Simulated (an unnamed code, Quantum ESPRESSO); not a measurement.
## Mo (001), bcc: a film clamped to its substrate

A thin film takes the in-plane lattice of its substrate and is free along the normal. How do the free axis and the stress follow the misfit? The strained cell has c along the film normal; unstrained it is a = 3.1269 Å, b = 3.1269 Å, c = 3.1269 Å, α = 90.00°, β = 90.00°, γ = 90.00°, with 2 atoms.

Calculated with Quantum ESPRESSO 7.5, PBEsol, GBRV 1.5 ultrasoft potentials, cutoff 680 eV, Fermi–Dirac smearing 0.05 eV, k-mesh 14×14×14, no spin polarisation, no spin-orbit coupling.

Relaxed positions at −3 %:

```csv
atom,x,y,z
Mo,0.0000,0.0000,0.0000
Mo,0.5000,0.5000,0.5000
```

| ε∥ (%) | a (Å) | c (Å) | ε⊥ (%) | σ (GPa, tension positive) |
| --- | --- | --- | --- | --- |
| −3 | 3.0331 | 3.2035 | 2.449 | −17.50 |
| −1 | 3.0956 | 3.1527 | 0.824 | −5.46 |
| 1 | 3.1582 | 3.1037 | −0.742 | 4.80 |
| 2 | 3.1894 | 3.0827 | −1.415 | 9.69 |
| 3 | 3.2207 | 3.0646 | −1.993 | 14.50 |

**Question.** A film of this kind shows the reflection with d = c/2 at 2θ = 58.012° (Cu Kα1, λ = 1.5406 Å). What are its in-plane strain and stress?

Least squares with y = y0 + y1 ε + y2 ε² (ε in %) gives ε⊥ = 0.009 + (−0.7471) ε + (0.0238) ε² and σ = −0.22 + (5.302) ε + (−0.144) ε² GPa. The linear terms put the ratio of free to applied strain at −0.747 and the biaxial modulus at 530 GPa. The rows at ±1 % alone give −0.783 and 513 GPa, so higher orders enter the wide fit.

Bragg's law gives c = 2λ/(2 sin θ) = 3.1771 Å, so ε⊥ = 1.607 %. Solving the quadratic for the root near zero gives ε∥ = −2.01 % and σ = −11.46 GPa. The run was made at −2 % and its stress is −11.33 GPa.

For a cubic crystal strained in (001), ε⊥/ε∥ = −R with R = 2C12/C11, the modulus is C11 + C12 − 2C12²/C11 = C11(1 + R/2 − R²/2), so C11 = 484 GPa and C12 = 181 GPa.

The negative ε² term means that the crystal stiffens in compression and softens in tension.

The same fit over all rows at other levels or in other programs gives the strain ratio = −0.751 with PBEsol (Quantum ESPRESSO, PseudoDojo), −0.751 with PBEsol (unnamed code) and −0.760 with LDA (Quantum ESPRESSO, GBRV).

Measured cost of this study's runs, whether or not they are used above (Mo), on shared hosts:

| program | run | level | atoms | k-mesh | cutoff | hardware | runs | wall time |
| --- | --- | --- | --- | --- | --- | --- | --- | --- |
| unnamed code | cell relaxation | PBEsol | 1 | 19×19×19 | 600 eV | 3 threads of Intel Xeon at 2.80GHz (Skylake/Cascade Lake) | 1 | 12 s |
| unnamed code | cell relaxation | PBEsol | 2 | 14×14×14 | 600 eV | 3 threads of Intel Xeon at 2.80GHz (Skylake/Cascade Lake) | 7 | 25 s to 1.8 min each |

[Logs are printed without paths, hosts, clocks, repeated set-up lines and the standing remarks that a program may print on its own settings, such as how far it seeks lower states.]
